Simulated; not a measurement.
# I(V) of Pd(111) / 4.0 Å vacuum / Rh(111), part 2 of 2

How does Pd(111) / 4.0 Å vacuum / Rh(111) conduct as the bias rises, and where does the voltage fall?

unnamed code; plane-wave DFT, PBE, PAW files; density and current solved under bias between two reservoirs (Landauer), atoms on ideal sites; PAW set soft_1 (the session's first sound run).

So far. Step 2 (The bias sweep): The biased cycles converged, and the potential of a lead differs from one period to the next by at most 31 meV, within some hundredths of an eV as wanted.

## (3) Slope of the curve

This step: plane-wave DFT, PBE, PAW files; density and current solved under bias between two reservoirs (Landauer), differences of the sweep; PAW set soft_1.

Table of dI/dV by differences by bias:

```
bias (V)  dI/dV by differences (G0 a cell)
  -0.450                             0.238
  -0.150                             0.253
   0.150                             0.325
   0.450                             0.354
```

Rectification, by row:

```
|V| (V)  I(+V) / |I(-V)|
    0.3            1.283
    0.6            1.383
```

## (4) The same junction, with changed settings

A repeat with a changed input, to see how far the result depends on it.

This step: plane-wave DFT, RPBE, PAW files; density and current solved under bias between two reservoirs (Landauer), atoms on ideal sites; changed: basis.xc_grid = 3, magnetization = {"spin_polarized": true}, hamiltonian.xc = "rpbe"; PAW set soft_1.

File input.yaml:

```yaml
crystal:
  lattice:
    - [2.7505039575, 0.0, 0.0]
    - [-1.3752519787, 2.3820063004, 0.0]
    - [0.0, 0.0, 63.5460065577]
  atoms:
    - { symbol: Pd, position: [0.0, 0.0, 0.1101564108], spin: 0.2 }
    - { symbol: Pd, position: [0.3333333333, 0.6666666667, 0.1454973739], spin: 0.2 }
    - { symbol: Pd, position: [0.6666666667, 0.3333333333, 0.1808383371], spin: 0.2 }
    - { symbol: Pd, position: [0.0, 0.0, 0.2161793002], spin: 0.2 }
    - { symbol: Pd, position: [0.3333333333, 0.6666666667, 0.2515202634], spin: 0.2 }
    - { symbol: Pd, position: [0.6666666667, 0.3333333333, 0.2868612266], spin: 0.2 }
    - { symbol: Pd, position: [0.0, 0.0, 0.3222021897], spin: 0.2 }
    - { symbol: Pd, position: [0.3333333333, 0.6666666667, 0.3575431529], spin: 0.2 }
    - { symbol: Pd, position: [0.6666666667, 0.3333333333, 0.3928841161], spin: 0.2 }
    - { symbol: Pd, position: [0.0, 0.0, 0.4282250792], spin: 0.2 }
    - { symbol: Pd, position: [0.3333333333, 0.6666666667, 0.4635660424], spin: 0.2 }
    - { symbol: Rh, position: [0.0, 0.0, 0.5265125628], spin: 0.2 }
    - { symbol: Rh, position: [0.3333333333, 0.6666666667, 0.5595426561], spin: 0.2 }
    - { symbol: Rh, position: [0.6666666667, 0.3333333333, 0.5925727495], spin: 0.2 }
    - { symbol: Rh, position: [0.0, 0.0, 0.6256028428], spin: 0.2 }
    - { symbol: Rh, position: [0.3333333333, 0.6666666667, 0.6586329361], spin: 0.2 }
    - { symbol: Rh, position: [0.6666666667, 0.3333333333, 0.6916630294], spin: 0.2 }
    - { symbol: Rh, position: [0.0, 0.0, 0.7246931227], spin: 0.2 }
    - { symbol: Rh, position: [0.3333333333, 0.6666666667, 0.757723216], spin: 0.2 }
    - { symbol: Rh, position: [0.6666666667, 0.3333333333, 0.7907533093], spin: 0.2 }
    - { symbol: Rh, position: [0.0, 0.0, 0.8237834026], spin: 0.2 }
    - { symbol: Rh, position: [0.3333333333, 0.6666666667, 0.8568134959], spin: 0.2 }
    - { symbol: Rh, position: [0.6666666667, 0.3333333333, 0.8898435892], spin: 0.2 }
kpoints:
  mp_grid: { grid: [8, 8, 1] }
hamiltonian:
  xc: rpbe
  pseudopotentials: { kind: paw, paw: { folder: soft_1 } }
scf:
  occupations: { method: fermi_dirac, width: 0.1 }
  max_iter: 80
output:
  current_voltage:
    leads: [[4, 5], [16, 17]]
    bias: [0.3, -0.3, 0.6, -0.6]
    kmesh: [18, 18]
    de: 0.036
    electrode_ends: [10, 11]
  write_potential: true
  write_density: true
  volumetric_format: npy
basis:
  xc_grid: 3
magnetization:
  spin_polarized: true
```

Started as:

```bash
$ dft run input.yaml --threads 4 --pin off --max-ram 15360MiB --backend cpu --events-out ev --progress --plain --runs-dir out
```

Numbers of over 12 decimals in the logs are rounded to 6 here.

What it wrote:

```text
[...]
Crystal: 23 atoms, lattice volume = 416.335 Å³
Basis set: ecut = 420 eV, 8127 PW (Γ), exchange–correlation on 60×60×1296 points (27 copies of the dense FFT grid, shifted against one another)
Bands: 244, of which v1, the nominal top of the filled ones, is band 201 counted from 1 (200 counted from 0)
Symmetry: 6 space group operations
[...]
k-points: 10 of 64 (time reversal used)
[...]
Starting moments: Σ|m| = 4.6 μB on 23 of 23 sites
[...]
SCF iter   1: F=—  HF=-153744.293320 eV  |F-HF|=—  |Δ(HF+E_count)|=         —  Δρ=1.09e-1 (↑1.09e-1 ↓1.02e-1)  dr2=2.43e4  dr2_m=2.51e-1  M=1.328 μB ∫|m|=1.353 μB  β_m=0.30  ethr=3.10e-3  ⟨swp⟩=6.0  Hψ=18824  notcnv=0  defer=119
[...]
spin=Collinear: LDOS preconditioning applied to the charge; magnetization (m = ρ↑ − ρ↓) channel mixes plain (no charge-response kernel on spin).
SCF iter   2: F=—  HF=-153715.249507 eV  |F-HF|=—  |Δ(HF+E_count)|=    2.90e1  Δρ=5.60e-2 (↑5.60e-2 ↓5.59e-2)  dr2=8.56e3  dr2_m=6.55e-2  M=1.901 μB ∫|m|=1.929 μB  β_m=0.41  ethr=3.10e-3  ⟨swp⟩=2.5  Hψ=9754  notcnv=0  defer=296
[...]
SCF iter  21: F=-153709.184508 eV  HF=-153709.184508 eV  |F-HF|=2.37e-8  |Δ(HF+E_count)|=   1.19e-9  Δρ=2.66e-7 (↑2.66e-7 ↓2.62e-7)  dr2=2.41e-8  dr2_m=1.78e-11  M=0.000 μB ∫|m|=0.000 μB  ethr=2.13e-11  ⟨swp⟩=11.3  Hψ=17100  notcnv=0
SCF 1 converged in 21 iterations: F = -153709.184508 eV  dr2 = 2.41e-8
[...]
bias +0 V, iteration  1: dr2 1.54e-1 eV, mean Fermi level 15.5727 eV
bias +0 V, iteration  2: dr2 6.75e-2 eV, mean Fermi level 15.5728 eV
bias +0 V, iteration  3: dr2 5.70e-3 eV, mean Fermi level 15.5756 eV
bias +0 V, iteration  4: dr2 9.25e-4 eV, mean Fermi level 15.5755 eV
bias +0 V, iteration  5: dr2 8.70e-5 eV, mean Fermi level 15.5749 eV
bias +0 V, iteration  6: dr2 1.76e-5 eV, mean Fermi level 15.5749 eV
bias +0 V, iteration  7: dr2 1.86e-6 eV, mean Fermi level 15.5748 eV
bias +0 V, iteration  8: dr2 3.24e-7 eV, mean Fermi level 15.5748 eV
bias +0 V, iteration  9: dr2 6.57e-8 eV, mean Fermi level 15.5748 eV
bias +0.3 V, iteration  1: dr2 6.85e2 eV, mean Fermi level 15.5762 eV
bias +0.3 V, iteration  2: dr2 1.17e2 eV, mean Fermi level 15.5744 eV
bias +0.3 V, iteration  3: dr2 2.12e-1 eV, mean Fermi level 15.5793 eV
bias +0.3 V, iteration  4: dr2 5.12e-2 eV, mean Fermi level 15.5783 eV
bias +0.3 V, iteration  5: dr2 3.34e-3 eV, mean Fermi level 15.5774 eV
bias +0.3 V, iteration  6: dr2 2.53e-4 eV, mean Fermi level 15.5774 eV
bias +0.3 V, iteration  7: dr2 3.00e-5 eV, mean Fermi level 15.5773 eV
bias +0.3 V, iteration  8: dr2 1.05e-4 eV, mean Fermi level 15.5773 eV
bias +0.3 V, iteration  9: dr2 8.33e-7 eV, mean Fermi level 15.5772 eV
bias +0.3 V, iteration 10: dr2 4.41e-7 eV, mean Fermi level 15.5773 eV
bias +0.3 V, iteration 11: dr2 9.10e-8 eV, mean Fermi level 15.5773 eV
bias -0.3 V, iteration  1: dr2 1.32e-1 eV, mean Fermi level 15.5728 eV
bias -0.3 V, iteration  2: dr2 1.93e-2 eV, mean Fermi level 15.5727 eV
bias -0.3 V, iteration  3: dr2 2.72e-4 eV, mean Fermi level 15.5721 eV
bias -0.3 V, iteration  4: dr2 1.35e-5 eV, mean Fermi level 15.5721 eV
bias -0.3 V, iteration  5: dr2 1.16e-5 eV, mean Fermi level 15.5724 eV
bias -0.3 V, iteration  6: dr2 4.84e-6 eV, mean Fermi level 15.5723 eV
bias -0.3 V, iteration  7: dr2 2.72e-7 eV, mean Fermi level 15.5723 eV
bias -0.3 V, iteration  8: dr2 3.16e-8 eV, mean Fermi level 15.5723 eV
bias +0.6 V, iteration  1: dr2 1.01e0 eV, mean Fermi level 15.5816 eV
bias +0.6 V, iteration  2: dr2 2.12e-1 eV, mean Fermi level 15.5795 eV
bias +0.6 V, iteration  3: dr2 4.04e-3 eV, mean Fermi level 15.5803 eV
bias +0.6 V, iteration  4: dr2 6.70e-4 eV, mean Fermi level 15.5796 eV
bias +0.6 V, iteration  5: dr2 8.07e-5 eV, mean Fermi level 15.5800 eV
bias +0.6 V, iteration  6: dr2 1.67e-5 eV, mean Fermi level 15.5799 eV
bias +0.6 V, iteration  7: dr2 5.27e-6 eV, mean Fermi level 15.5798 eV
bias +0.6 V, iteration  8: dr2 9.14e-7 eV, mean Fermi level 15.5798 eV
bias +0.6 V, iteration  9: dr2 9.53e-8 eV, mean Fermi level 15.5798 eV
bias -0.6 V, iteration  1: dr2 1.03e0 eV, mean Fermi level 15.5723 eV
bias -0.6 V, iteration  2: dr2 1.63e-1 eV, mean Fermi level 15.5701 eV
bias -0.6 V, iteration  3: dr2 4.14e-3 eV, mean Fermi level 15.5704 eV
bias -0.6 V, iteration  4: dr2 1.63e-4 eV, mean Fermi level 15.5705 eV
bias -0.6 V, iteration  5: dr2 2.08e-3 eV, mean Fermi level 15.5713 eV
bias -0.6 V, iteration  6: dr2 1.38e-4 eV, mean Fermi level 15.5707 eV
bias -0.6 V, iteration  7: dr2 1.57e-6 eV, mean Fermi level 15.5707 eV
bias -0.6 V, iteration  8: dr2 2.49e-7 eV, mean Fermi level 15.5706 eV
bias -0.6 V, iteration  9: dr2 2.08e-8 eV, mean Fermi level 15.5706 eV
transmission: 259 of 2590 steps passed
transmission: 518 of 2590 steps passed
[...]
transmission: 2664 of 2664 steps passed
Starting moments: Σ|m| = 26.2 μB on 23 of 23 sites
SCF iter   1: F=—  HF=-153761.428035 eV  |F-HF|=—  |Δ(HF+E_count)|=         —  Δρ=1.78e-1 (↑1.33e-1 ↓1.78e-1)  dr2=4.84e4  dr2_m=2.57e1  M=2.921 μB ∫|m|=3.438 μB  β_m=0.30  ethr=3.10e-3  ⟨swp⟩=6.2  Hψ=19848  notcnv=0  defer=74
[...]
SCF iter   7: F=—  HF=-153708.835446 eV  |F-HF|=—  |Δ(HF+E_count)|=   1.26e-1  Δρ=1.38e-2 (↑1.14e-2 ↓1.38e-2)  dr2=2.23e1  dr2_m=5.75e-1  M=5.448 μB ∫|m|=5.808 μB  β_m=0.30  ethr=3.10e-3  ⟨swp⟩=1.2  Hψ=4544  notcnv=0  defer=341
[...]
spin-set hold released at iteration 7 (site moments contracting): the magnetisation degrees of freedom join the quasi-Newton model from the next iteration; the mixer history was flushed
SCF iter   8: F=—  HF=-153708.926183 eV  |F-HF|=—  |Δ(HF+E_count)|=   9.07e-2  Δρ=1.15e-2 (↑9.95e-3 ↓1.15e-2)  dr2=9.50e0  dr2_m=4.24e-1  M=4.909 μB ∫|m|=5.263 μB  β_m=0.49  ethr=3.10e-3  ⟨swp⟩=1.1  Hψ=4534  notcnv=0  defer=341
[...]
SCF iter  30: F=-153709.184508 eV  HF=-153709.184508 eV  |F-HF|=2.18e-9  |Δ(HF+E_count)|=   1.14e-9  Δρ=2.76e-7 (↑2.76e-7 ↓2.49e-7)  dr2=1.44e-9  dr2_m=1.43e-10  M=-0.000 μB ∫|m|=0.000 μB  ethr=1.47e-12  ⟨swp⟩=1.6  Hψ=11850  notcnv=0
SCF 2 converged in 30 iterations: F = -153709.184508 eV  dr2 = 1.44e-9
WARN: the starting moments were not kept: the SCF closed with an absolute magnetisation of 5.3e-5 μB, where they sum to 4.6 μB in size (23 sites). That is at most 0.1 of that sum. Measured as dr2_m measures the in/out step, that magnetisation stands 1.6e-10 eV from none, at or under the dr2_threshold of 1.0e-7 eV: it is no larger than a step whose dr2_m would equal this threshold. The system may hold no moment; this  [...]
[...]
SCF converged after 21 iterations
Magnetization: 0.0000 μB (201.0000 up, 201.0000 down)
Absolute magnetization: 0.0001 μB (∫|ρ↑−ρ↓|, with the PAW one-centre terms)
[...]
Per-site moments (μB) at R_I (Å): [(4.6724668186936025e-6, 1.134583), (5.802292164037487e-6, 1.134583), (3.0583298570719006e-6, 1.134583), (-1.771816620501195e-7, 1.134583), (-2.1946916819208435e-6, 1.134583), (-2.882158131759193e-6, 1.134583), (-2.0713604322659648e-6, 1.134583), (1.3318127502968226e-7, 1.134583), (3.6086024664814306e-6, 1.134583), (6.539347116348684e-6, 1.134583), (5.225483854406373e-6, 1.134583), ( [...]
Free energy (F): -153709.184508 eV
[...]
Internal energy: -153707.886526 eV  (E = F + TS)
E sigma→0 (E₀):  -153708.535517 eV
Entropy (-TS):   -1.297982 eV (-56.434 meV/atom)
Fermi energy:    15.569933 eV
[...]
--- Band table (eV; the first three rows and the last of 20) ---
  k-point 0 ↑: bands = [... 197 lower, 14.5972, 14.6334, 14.6334, 14.6392, 14.6392, 14.8221, 14.8221, 14.8696, ... 39 higher]
  k-point 1 ↑: bands = [... 197 lower, 14.4919, 14.5572, 14.6110, 14.6365, 14.6482, 14.7142, 14.7980, 14.8110, ... 39 higher]
  k-point 2 ↑: bands = [... 197 lower, 14.6761, 14.7072, 14.7725, 14.8075, 14.8686, 14.8958, 15.0338, 15.0426, ... 39 higher]
  k-point 9 ↓: bands = [... 197 lower, 15.5871, 15.6775, 15.7745, 15.8443, 15.9469, 15.9700, 16.0419, 16.0822, ... 39 higher]
--- Current–voltage curve ---
[...]
electrodes : end at 29.46 and 33.46 Å
  density    : 267 bands, filled at a thermal energy of 1.000e-1 eV; current at 300 K
[...]
-0.3    -5.7928e-6          -5.7937e-6           -5.7426e-6       1.8011e-7     -0.276          -4.98e-3           28.3   8
[...]
-0.6    -1.1203e-5          -1.1439e-5           -1.1186e-5       5.5828e-9     -0.550          -9.70e-3           27.4   9
  At 0 V the conductance is 2.0877e-5 S, 3.1865e14 S/m².
```

It took 31 min on 4 threads of Arm Neoverse V1, shared host; peak memory 3.7 GiB.

Numbers from this step:

```
free energy                               : -153709.1845 eV
energy at zero smearing                   : -153708.5355 eV
Fermi energy                              : 15.57 eV
conductance at 0 V                        : 3.19e14 S/m²
conductance at 0 V per cell               : 0.2694 G₀
current at 0.3 V                          : 7.39e-6 A
voltage drop at 0.3 V                     : 0.2716 V
current at -0.3 V                         : -5.79e-6 A
voltage drop at -0.3 V                    : -0.2761 V
current at 0.6 V                          : 1.54e-5 A
voltage drop at 0.6 V                     : 0.5395 V
current at -0.6 V                         : -1.12e-5 A
voltage drop at -0.6 V                    : -0.5502 V
I/V at the lowest positive bias, per cell : 0.3178 G₀
```

Cell area 6.552 Å². Current through one cell against bias:

```
bias (V)  I (μA)  current ampere up (μA)  current_ampere down (μA)
  -0.600   -11.2                   -5.60                     -5.60
  -0.300   -5.79                   -2.90                     -2.90
   0.000       0                       0                         0
   0.300    7.39                    3.69                      3.69
   0.600    15.4                    7.72                      7.72
```

Curves for up to five of the biases; the window between the two Fermi levels is ±V/2. Table of transmission per spin, zone mean, spin up by energy, zero at the mean Fermi level; read off at these points:

```
energy (eV)    0 V  0.3 V  -0.3 V  0.6 V  -0.6 V
     -0.576      -      -       -  0.366   0.291
     -0.504      -      -       -  0.382   0.352
     -0.468      -      -       -  0.385   0.340
     -0.396      -  0.384   0.330  0.355   0.307
     -0.360      -  0.370   0.343  0.352   0.291
     -0.288  0.379  0.359   0.329  0.341   0.275
     -0.216  0.362  0.366   0.312  0.388   0.248
     -0.180  0.340  0.360   0.320  0.364   0.244
     -0.108  0.286  0.371   0.300  0.378   0.236
     -0.072  0.282  0.370   0.261  0.360   0.234
      0.000  0.268  0.320   0.231  0.347   0.241
      0.036  0.279  0.297   0.216  0.345   0.244
      0.072  0.255  0.284   0.222  0.341   0.237
      0.108  0.243  0.269   0.210  0.319   0.244
      0.180  0.231  0.249   0.245  0.288   0.204
      0.216  0.239  0.241   0.242  0.272   0.216
      0.288  0.226  0.233   0.229  0.246   0.247
      0.360      -  0.226   0.247  0.224   0.258
      0.396      -  0.223   0.235  0.222   0.253
      0.468      -      -       -  0.215   0.248
      0.504      -      -       -  0.215   0.249
      0.576      -      -       -  0.215   0.252
```

Curves for up to five of the biases; the window between the two Fermi levels is ±V/2. Transmission per spin, zone mean, spin down against energy, zero at the mean Fermi level; read off at these points:

```
energy (eV)    0 V  0.3 V  -0.3 V  0.6 V  -0.6 V
     -0.576      -      -       -  0.366   0.291
     -0.540      -      -       -  0.367   0.318
     -0.468      -      -       -  0.385   0.340
     -0.432      -  0.380   0.330  0.379   0.319
     -0.396      -  0.384   0.330  0.355   0.307
     -0.360      -  0.370   0.343  0.352   0.291
     -0.288  0.379  0.359   0.329  0.341   0.275
     -0.252  0.378  0.359   0.323  0.368   0.265
     -0.216  0.362  0.366   0.312  0.388   0.248
     -0.144  0.304  0.372   0.304  0.376   0.249
     -0.108  0.286  0.371   0.300  0.378   0.236
     -0.072  0.282  0.370   0.261  0.360   0.234
     -0.036  0.267  0.326   0.257  0.351   0.257
      0.000  0.268  0.320   0.231  0.347   0.241
      0.036  0.279  0.297   0.216  0.345   0.244
      0.072  0.255  0.284   0.222  0.341   0.237
      0.108  0.243  0.269   0.210  0.319   0.244
      0.144  0.240  0.257   0.223  0.309   0.215
      0.216  0.239  0.241   0.242  0.272   0.216
      0.252  0.224  0.239   0.233  0.255   0.226
      0.288  0.226  0.233   0.229  0.246   0.247
      0.360      -  0.226   0.247  0.224   0.258
      0.396      -  0.223   0.235  0.222   0.253
      0.432      -  0.223   0.242  0.217   0.254
      0.468      -      -       -  0.215   0.248
      0.540      -      -       -  0.215   0.246
      0.576      -      -       -  0.215   0.252
```

Open channels of the leads at 0 V, zone mean against energy, zero at the Fermi level:

```
energy (eV)  channels left up  channels_left down  channels right up  channels_right down
     -0.288              1.98                1.98               1.76                 1.76
     -0.252              2.13                2.13               1.80                 1.80
     -0.216              2.02                2.02               1.76                 1.76
     -0.180              1.91                1.91               1.76                 1.76
     -0.144              1.81                1.81               1.74                 1.74
     -0.108              1.74                1.74               1.74                 1.74
     -0.072              1.59                1.59               1.78                 1.78
     -0.036              1.43                1.43               1.78                 1.78
      0.000              1.30                1.30               1.87                 1.87
      0.036              1.02                1.02               1.87                 1.87
      0.072              1.04                1.04               1.94                 1.94
      0.108             0.910               0.910               2.07                 2.07
      0.144             0.910               0.910               2.06                 2.06
      0.180             0.744               0.744               2.07                 2.07
      0.216             0.651               0.651               2.07                 2.07
      0.252             0.485               0.485               2.07                 2.07
      0.288             0.485               0.485               2.29                 2.29
```

The Hartree potential energy less that at 0 V, planar mean by z:

```
z (Å)  0.3 V (eV)  -0.3 V (eV)  0.6 V (eV)  -0.6 V (eV)
  0.0     0.00182     -0.00121     0.00308     -0.00161
  2.5      0.0705      -0.0694       0.141       -0.138
  5.0       0.137       -0.135       0.274       -0.270
  7.5       0.152       -0.152       0.304       -0.304
 10.0       0.151       -0.151       0.302       -0.301
 12.5       0.147       -0.147       0.293       -0.293
 15.0       0.142       -0.143       0.282       -0.285
 17.5       0.138       -0.140       0.274       -0.280
 20.0       0.138       -0.141       0.275       -0.281
 22.5       0.143       -0.143       0.285       -0.286
 25.0       0.143       -0.145       0.288       -0.289
 27.5       0.141       -0.143       0.281       -0.283
 30.0       0.124       -0.128       0.243       -0.258
 32.5      -0.116        0.120      -0.230        0.232
 35.0      -0.133        0.135      -0.262        0.266
 37.5      -0.139        0.140      -0.275        0.277
 40.0      -0.138        0.140      -0.274        0.278
 42.5      -0.133        0.135      -0.263        0.270
 45.0      -0.131        0.134      -0.261        0.267
 47.5      -0.137        0.138      -0.273        0.276
 50.0      -0.144        0.145      -0.289        0.290
 52.5      -0.146        0.147      -0.293        0.294
 55.0      -0.147        0.147      -0.294        0.295
 57.5      -0.146        0.147      -0.293        0.294
 60.0     -0.0951       0.0956      -0.192        0.192
 62.5     -0.0269       0.0274     -0.0547       0.0556
```

With the changed settings the conductance at 0 V moves by -2.0 % from the earlier run's 3.3e14 S/m².

## (5) What came out

| Item | Value |
| --- | --- |
| conductance at 0 V | 3.3e14 S/m² |
| current density at -0.6 V | -1.74e14 A/m² |
| current density at -0.3 V | -8.98e13 A/m² |
| current density at 0.3 V | 1.15e14 A/m² |
| current density at 0.6 V | 2.41e14 A/m² |
| voltage drop at 0.6 V | 0.538 V |

In words: The junction passes 2.4e14 A/m² at 0.6 V and has a conductance of 3.3e14 S/m² at 0 V. With 0.27 G0 per surface cell the junction lies between tunnelling and contact. 89.7 % of the bias falls between the cuts in the two leads at 0.6 V, the rest at the reservoirs. From 0.3 to 0.6 V in size, I/V changes by a factor of 1.0 on the positive branch (near linear) and 0.97 on the negative one (near linear). At ±0.6 V the current is 1.4 times larger when the lower lead has the higher Fermi level, and the half mesh gives the same sense (1.4). On every other k-point the current differs by up to 1.7 % (at 0.6 V), a sign, though no proof, that the mesh serves. Rh(111) is stretched by 2.3 % in plane to fit Pd(111), at its own atomic volume.

[Logs are printed without paths, hosts, clocks, repeated set-up lines and the standing remarks that a program may print on its own settings, such as how far it seeks lower states.]

[Hosts, paths, dates, database ids (printed as entryN), source tags and the programs' standing remarks are cut or masked in the printed files.]
